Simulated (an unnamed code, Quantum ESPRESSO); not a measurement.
# From contact to tunnelling: vacuum gaps between two Ag(100) faces, part 2 of 4

Wanted: T at the Fermi level along a series, and its decay constant, for vacuum gaps between two Ag(100) faces.

Quantum ESPRESSO 7.5; plane-wave DFT, PBE, GBRV ultrasoft pseudopotentials; cross-check by the unnamed code with PAW datasets.

So far. Step 2 (Ground state, 3.5 Å): The run needed 11 iterations to bring the estimated error under 1e-07 Ry; the largest force on any atom, held or free, is 0.29 eV/Å.

### 3. The open system, 3.5 Å

Level of this step: transmission by pwcond, lead and junction from one cell; plane-wave DFT, PBE, GBRV ultrasoft pseudopotentials (Quantum ESPRESSO).

prefixt takes both regions from one run: the lead from 0 to bdl, the scattering region from bdl to bds (units of alat). ikind = 1 puts the same lead on both sides. The program's T_tot counts both spins in a run without spin; the tables below give T per spin.

Contents of j0.cond.in:

```
&inputcond
  outdir = './out'
  prefixt = 'j0.scf'
  tran_file = 'j0.cond.dat'
  bdl = 2.8284271247
  bds = 11.7993119511
  ikind = 1
  ewind = 4.0
  epsproj = 1e-05
  nz1 = 7
  energy0 = 0.4
  denergy = -0.4
/
15
  0.00000000 0.00000000 0.01562500
  0.00000000 0.12500000 0.06250000
  0.00000000 0.25000000 0.06250000
  0.00000000 0.37500000 0.06250000
  0.00000000 0.50000000 0.03125000
  0.12500000 0.12500000 0.06250000
  0.12500000 0.25000000 0.12500000
  0.12500000 0.37500000 0.12500000
  0.12500000 0.50000000 0.06250000
  0.25000000 0.25000000 0.06250000
  0.25000000 0.37500000 0.12500000
  0.25000000 0.50000000 0.06250000
  0.37500000 0.37500000 0.06250000
  0.37500000 0.50000000 0.06250000
  0.50000000 0.50000000 0.01562500
3
```

Run with:

```sh
> OMP_NUM_THREADS=1 mpirun -n 8 pwcond.x -in j0.cond.in > j0.cond.out
```

Log:

```text
[banner, memory and clock lines left out]
Program PWCOND v.7.5 starts

          URL

     ./out/j0.scf.save/

     IMPORTANT: XC functional enforced from input :
     Exchange-correlation= PBE
                           (   1   4   3   4   0   0   0)
     Any further DFT definition will be discarded
     Please, verify this is what you really want

     Reading collected, re-writing distributed wavefunctions

===== INPUT FILE containing all the regions =====

     GEOMETRY:

     lattice parameter (alat)  =       5.5454  a.u.
     the volume                =    2012.1140 (a.u.)^3
     the cross section         =      30.7513 (a.u.)^2
     l of the unit cell        =      11.7993 (alat)
     number of atoms/cell      =           16
     number of atomic types    =            1

     crystal axes: (cart. coord. in units of alat)
               a(1) = (  1.0000  0.0000  0.0000 )
               a(2) = (  0.0000  1.0000  0.0000 )
               a(3) = (  0.0000  0.0000 11.7993 )

   Cartesian axes

     site n.     atom                  positions (alat units)
          1        Ag     tau(  1)=(  0.0000  0.0000 11.7993  )
          2        Ag     tau(  2)=(  0.5000  0.5000  0.7071  )
          3        Ag     tau(  3)=(  0.0000  0.0000  1.4142  )
          4        Ag     tau(  4)=(  0.5000  0.5000  2.1213  )
          5        Ag     tau(  5)=(  0.0000  0.0000  2.8284  )
          6        Ag     tau(  6)=(  0.5000  0.5000  3.5355  )
          7        Ag     tau(  7)=(  0.0000  0.0000  4.2426  )
          8        Ag     tau(  8)=(  0.5000  0.5000  4.9497  )
          9        Ag     tau(  9)=(  0.0000  0.0000  6.1425  )
         10        Ag     tau( 10)=(  0.5000  0.5000  6.8496  )
         11        Ag     tau( 11)=(  0.0000  0.0000  7.5567  )
         12        Ag     tau( 12)=(  0.5000  0.5000  8.2638  )
         13        Ag     tau( 13)=(  0.0000  0.0000  8.9709  )
         14        Ag     tau( 14)=(  0.5000  0.5000  9.6780  )
         15        Ag     tau( 15)=(  0.0000  0.0000 10.3851  )
         16        Ag     tau( 16)=(  0.5000  0.5000 11.0922  )

     nr1s                      =           24
     nr2s                      =           24
     nr3s                      =          270
     nr1sx                     =           24
     nr2sx                     =           24
     nr3sx                     =          270
     nr1                       =           25
     nr2                       =           25
     nr3                       =          300
     nr1x                      =           25
     nr2x                      =           25
     nr3x                      =          300

 _______________________________
  Radii of nonlocal spheres:

     type       ibeta     ang. mom.          radius (alat units)
       Ag         1         0                    0.3125
       Ag         2         0                    0.3125
       Ag         3         1                    0.3125
       Ag         4         1                    0.3125
       Ag         5         2                    0.3125
       Ag         6         2                    0.3125
----- General information -----

--- T calc. with identical leads (ikind=1) ---

     nrx                       =           24
     nry                       =           24
     nz1                       =            7

     energy0               =         4.0E-01
     denergy               =        -4.0E-01
     nenergy               =          3
     ecut2d                =         4.0E+01
     ewind                 =         4.0E+00
     epsproj               =         1.0E-05

     number of k_|| points=   15
                       cryst. coord.
        k(    1) = (   0.0000000   0.0000000), wk =   0.0156250
        k(    2) = (   0.0000000   0.1250000), wk =   0.0625000
        k(    3) = (   0.0000000   0.2500000), wk =   0.0625000
        k(    4) = (   0.0000000   0.3750000), wk =   0.0625000
        k(    5) = (   0.0000000   0.5000000), wk =   0.0312500
        k(    6) = (   0.1250000   0.1250000), wk =   0.0625000
        k(    7) = (   0.1250000   0.2500000), wk =   0.1250000
        k(    8) = (   0.1250000   0.3750000), wk =   0.1250000
        k(    9) = (   0.1250000   0.5000000), wk =   0.0625000
        k(   10) = (   0.2500000   0.2500000), wk =   0.0625000
        k(   11) = (   0.2500000   0.3750000), wk =   0.1250000
        k(   12) = (   0.2500000   0.5000000), wk =   0.0625000
        k(   13) = (   0.3750000   0.3750000), wk =   0.0625000
        k(   14) = (   0.3750000   0.5000000), wk =   0.0625000
        k(   15) = (   0.5000000   0.5000000), wk =   0.0156250
----- Information about left/right lead -----

     nocros                   =           18
     noins                    =           54
     norb                     =           90
     norbf                    =          234
     nrz                      =           65

      iorb      type   ibeta   ang. mom.   m       position (alat)
        1        1       1        0        1   taunew(   1)=(  0.0000  0.0000  0.0000)
        2        1       2        0        1   taunew(   2)=(  0.0000  0.0000  0.0000)
        3        1       3        1        1   taunew(   3)=(  0.0000  0.0000  0.0000)
        4        1       3        1        2   taunew(   4)=(  0.0000  0.0000  0.0000)
        5        1       3        1        3   taunew(   5)=(  0.0000  0.0000  0.0000)
        6        1       4        1        1   taunew(   6)=(  0.0000  0.0000  0.0000)
        7        1       4        1        2   taunew(   7)=(  0.0000  0.0000  0.0000)
        8        1       4        1        3   taunew(   8)=(  0.0000  0.0000  0.0000)
        9        1       5        2        1   taunew(   9)=(  0.0000  0.0000  0.0000)
       10        1       5        2        2   taunew(  10)=(  0.0000  0.0000  0.0000)
       11        1       5        2        3   taunew(  11)=(  0.0000  0.0000  0.0000)
       12        1       5        2        4   taunew(  12)=(  0.0000  0.0000  0.0000)
       13        1       5        2        5   taunew(  13)=(  0.0000  0.0000  0.0000)
       14        1       6        2        1   taunew(  14)=(  0.0000  0.0000  0.0000)
       15        1       6        2        2   taunew(  15)=(  0.0000  0.0000  0.0000)
       16        1       6        2        3   taunew(  16)=(  0.0000  0.0000  0.0000)
       17        1       6        2        4   taunew(  17)=(  0.0000  0.0000  0.0000)
       18        1       6        2        5   taunew(  18)=(  0.0000  0.0000  0.0000)
       19        1       1        0        1   taunew(  19)=(  0.5000  0.5000  0.7071)
       20        1       2        0        1   taunew(  20)=(  0.5000  0.5000  0.7071)
[...]
182        1       2        0        1   taunew( 182)=(  0.0000  0.0000  7.5567)
      183        1       3        1        1   taunew( 183)=(  0.0000  0.0000  7.5567)
      184        1       3        1        2   taunew( 184)=(  0.0000  0.0000  7.5567)
      185        1       3        1        3   taunew( 185)=(  0.0000  0.0000  7.5567)
      186        1       4        1        1   taunew( 186)=(  0.0000  0.0000  7.5567)
      187        1       4        1        2   taunew( 187)=(  0.0000  0.0000  7.5567)
      188        1       4        1        3   taunew( 188)=(  0.0000  0.0000  7.5567)
      189        1       5        2        1   taunew( 189)=(  0.0000  0.0000  7.5567)
      190        1       5        2        2   taunew( 190)=(  0.0000  0.0000  7.5567)
      191        1       5        2        3   taunew( 191)=(  0.0000  0.0000  7.5567)
      192        1       5        2        4   taunew( 192)=(  0.0000  0.0000  7.5567)
      193        1       5        2        5   taunew( 193)=(  0.0000  0.0000  7.5567)
      194        1       6        2        1   taunew( 194)=(  0.0000  0.0000  7.5567)
      195        1       6        2        2   taunew( 195)=(  0.0000  0.0000  7.5567)
      196        1       6        2        3   taunew( 196)=(  0.0000  0.0000  7.5567)
      197        1       6        2        4   taunew( 197)=(  0.0000  0.0000  7.5567)
      198        1       6        2        5   taunew( 198)=(  0.0000  0.0000  7.5567)
      199        1       1        0        1   taunew( 199)=(  0.5000  0.5000  8.2638)
      200        1       2        0        1   taunew( 200)=(  0.5000  0.5000  8.2638)
      201        1       3        1        1   taunew( 201)=(  0.5000  0.5000  8.2638)
      202        1       3        1        2   taunew( 202)=(  0.5000  0.5000  8.2638)
      203        1       3        1        3   taunew( 203)=(  0.5000  0.5000  8.2638)
      204        1       4        1        1   taunew( 204)=(  0.5000  0.5000  8.2638)
      205        1       4        1        2   taunew( 205)=(  0.5000  0.5000  8.2638)
      206        1       4        1        3   taunew( 206)=(  0.5000  0.5000  8.2638)
      207        1       5        2        1   taunew( 207)=(  0.5000  0.5000  8.2638)
      208        1       5        2        2   taunew( 208)=(  0.5000  0.5000  8.2638)
      209        1       5        2        3   taunew( 209)=(  0.5000  0.5000  8.2638)
      210        1       5        2        4   taunew( 210)=(  0.5000  0.5000  8.2638)
      211        1       5        2        5   taunew( 211)=(  0.5000  0.5000  8.2638)
      212        1       6        2        1   taunew( 212)=(  0.5000  0.5000  8.2638)
      213        1       6        2        2   taunew( 213)=(  0.5000  0.5000  8.2638)
      214        1       6        2        3   taunew( 214)=(  0.5000  0.5000  8.2638)
      215        1       6        2        4   taunew( 215)=(  0.5000  0.5000  8.2638)
      216        1       6        2        5   taunew( 216)=(  0.5000  0.5000  8.2638)
      217        1       1        0        1   taunew( 217)=(  0.0000  0.0000  8.9709)
      218        1       2        0        1   taunew( 218)=(  0.0000  0.0000  8.9709)
      219        1       3        1        1   taunew( 219)=(  0.0000  0.0000  8.9709)
      220        1       3        1        2   taunew( 220)=(  0.0000  0.0000  8.9709)
      221        1       3        1        3   taunew( 221)=(  0.0000  0.0000  8.9709)
      222        1       4        1        1   taunew( 222)=(  0.0000  0.0000  8.9709)
      223        1       4        1        2   taunew( 223)=(  0.0000  0.0000  8.9709)
      224        1       4        1        3   taunew( 224)=(  0.0000  0.0000  8.9709)
      225        1       5        2        1   taunew( 225)=(  0.0000  0.0000  8.9709)
      226        1       5        2        2   taunew( 226)=(  0.0000  0.0000  8.9709)
      227        1       5        2        3   taunew( 227)=(  0.0000  0.0000  8.9709)
      228        1       5        2        4   taunew( 228)=(  0.0000  0.0000  8.9709)
      229        1       5        2        5   taunew( 229)=(  0.0000  0.0000  8.9709)
      230        1       6        2        1   taunew( 230)=(  0.0000  0.0000  8.9709)
      231        1       6        2        2   taunew( 231)=(  0.0000  0.0000  8.9709)
      232        1       6        2        3   taunew( 232)=(  0.0000  0.0000  8.9709)
      233        1       6        2        4   taunew( 233)=(  0.0000  0.0000  8.9709)
      234        1       6        2        5   taunew( 234)=(  0.0000  0.0000  8.9709)
 ngper, shell number =           97          16
 ngper, n2d =           97          67
---  E-Ef =    0.4000000  k =    0.0000000   0.0000000
---  ie =          1  ik =          1
 Nchannels of the left tip =            1
 Right moving states:
   k1(2pi/a)   k2(2pi/a)   E-Ef (eV)
  -0.3031326  -0.0000058   0.4000000
 Left moving states:
   k1(2pi/a)   k2(2pi/a)   E-Ef (eV)
   0.3031326  -0.0000058   0.4000000

 to transmit
 Band j to band i transmissions and reflections:
    j         i     |T_ij|^2    |R_ij|^2

    1 -->     1     0.99628     0.00372
   Total T_j, R_j =    0.99628  0.00372

E-Ef(ev), T(x2 spins) =    0.4000000   1.9925674
---  E-Ef =    0.0000000  k =    0.0000000   0.0000000
---  ie =          2  ik =          1
 Nchannels of the left tip =            1
 Right moving states:
   k1(2pi/a)   k2(2pi/a)   E-Ef (eV)
  -0.3622578  -0.0000059   0.0000000
 Left moving states:
   k1(2pi/a)   k2(2pi/a)   E-Ef (eV)
   0.3622578  -0.0000059   0.0000000

 to transmit
 Band j to band i transmissions and reflections:
    j         i     |T_ij|^2    |R_ij|^2

    1 -->     1     0.99449     0.00551
   Total T_j, R_j =    0.99449  0.00551

E-Ef(ev), T(x2 spins) =    0.0000000   1.9889776
---  E-Ef =   -0.4000000  k =    0.0000000   0.0000000
---  ie =          3  ik =          1
 Nchannels of the left tip =            1
 Right moving states:
   k1(2pi/a)   k2(2pi/a)   E-Ef (eV)
  -0.4203868  -0.0000060  -0.4000000
 Left moving states:
   k1(2pi/a)   k2(2pi/a)   E-Ef (eV)
   0.4203868  -0.0000060  -0.4000000

 to transmit
 Band j to band i transmissions and reflections:
    j         i     |T_ij|^2    |R_ij|^2

    1 -->     1     0.96471     0.03529
   Total T_j, R_j =    0.96471  0.03529

E-Ef(ev), T(x2 spins) =   -0.4000000   1.9294184
 ngper, shell number =           99          49
 ngper, n2d =           99          71
[... further energies and points left out ...]
---  E-Ef =    0.4000000  k =    0.5000000   0.5000000
---  ie =          1  ik =         15
 Nchannels of the left tip =            0
 Right moving states:
   k1(2pi/a)   k2(2pi/a)   E-Ef (eV)
 Left moving states:
   k1(2pi/a)   k2(2pi/a)   E-Ef (eV)

 to transmit
          E-Ef(ev), T =    0.4000000   0.0000000
---  E-Ef =    0.0000000  k =    0.5000000   0.5000000
---  ie =          2  ik =         15
 Nchannels of the left tip =            0
 Right moving states:
   k1(2pi/a)   k2(2pi/a)   E-Ef (eV)
 Left moving states:
   k1(2pi/a)   k2(2pi/a)   E-Ef (eV)

 to transmit
          E-Ef(ev), T =    0.0000000   0.0000000
---  E-Ef =   -0.4000000  k =    0.5000000   0.5000000
---  ie =          3  ik =         15
 Nchannels of the left tip =            0
 Right moving states:
   k1(2pi/a)   k2(2pi/a)   E-Ef (eV)
 Left moving states:
   k1(2pi/a)   k2(2pi/a)   E-Ef (eV)

 to transmit
          E-Ef(ev), T =   -0.4000000   0.0000000
   T_tot     0.40000      0.10072E+01
   T_tot     0.00000      0.92376E+00
   T_tot    -0.40000      0.83815E+00

Note: The following floating-point exceptions are signalling: IEEE_UNDERFLOW_FLAG
Note: The following floating-point exceptions are signalling: IEEE_UNDERFLOW_FLAG
Note: The following floating-point exceptions are signalling: IEEE_UNDERFLOW_FLAG
Note: The following floating-point exceptions are signalling: IEEE_UNDERFLOW_FLAG
Note: The following floating-point exceptions are signalling: IEEE_UNDERFLOW_FLAG
Note: The following floating-point exceptions are signalling: IEEE_UNDERFLOW_FLAG
Note: The following floating-point exceptions are signalling: IEEE_UNDERFLOW_FLAG
Note: The following floating-point exceptions are signalling: IEEE_UNDERFLOW_FLAG
```

Read from the output:

| Quantity | Value |
| --- | --- |
| lead channels at the Fermi level, one spin | 0.8906 |
| transmission at the Fermi level, one spin | 0.4619 |
| conductance | 0.4619 G₀ |

Per spin; mean over the k mesh across the current. Table of open channels, zone mean by energy, zero at the Fermi level:

| energy (eV) | open channels, zone mean |
| --- | --- |
| -0.400 | 0.766 |
| 0.000 | 0.891 |
| 0.400 | 1.02 |

Per spin; mean over the k mesh across the current. The transmission, zone mean by energy, zero at the Fermi level:

| energy (eV) | transmission, zone mean |
| --- | --- |
| -0.400 | 0.419 |
| 0.000 | 0.462 |
| 0.400 | 0.504 |

At 0.000 eV; k in fractions of b1, b2. Transmission by k point:

| k1 | k2 | weight | t | channels |
| --- | --- | --- | --- | --- |
| 0 | 0 | 0.01562 | 0.9945 | 1 |
| 0 | 0.125 | 0.0625 | 0.9395 | 1 |
| 0 | 0.25 | 0.0625 | 0.7661 | 1 |
| 0 | 0.375 | 0.0625 | 0.5996 | 1 |
| 0 | 0.5 | 0.03125 | 0 | 0 |
| 0.125 | 0.125 | 0.0625 | 0.865 | 1 |
| 0.125 | 0.25 | 0.125 | 0.6958 | 1 |
| 0.125 | 0.375 | 0.125 | 0.5303 | 1 |
| 0.125 | 0.5 | 0.0625 | 0.08732 | 2 |
| 0.25 | 0.25 | 0.0625 | 0.5519 | 1 |
| 0.25 | 0.375 | 0.125 | 0.3578 | 1 |
| 0.25 | 0.5 | 0.0625 | 0 | 0 |
| 0.375 | 0.375 | 0.0625 | 0.1641 | 1 |
| 0.375 | 0.5 | 0.0625 | 0 | 0 |
| 0.5 | 0.5 | 0.01562 | 0 | 0 |

(Continued in part 3 of 4.)

[Logs are printed without paths, hosts, clocks, repeated set-up lines and the standing remarks that a program may print on its own settings, such as how far it seeks lower states.]

[Hosts, paths, dates, database ids (printed as entryN), source tags and the programs' standing remarks are cut or masked in the printed files.]

[Maps of the electrostatic potential energy from the unnamed code leave out the sawtooth potential of an applied field or a dipole correction, so their vacuum need not be flat; planar profiles and work functions include it.]
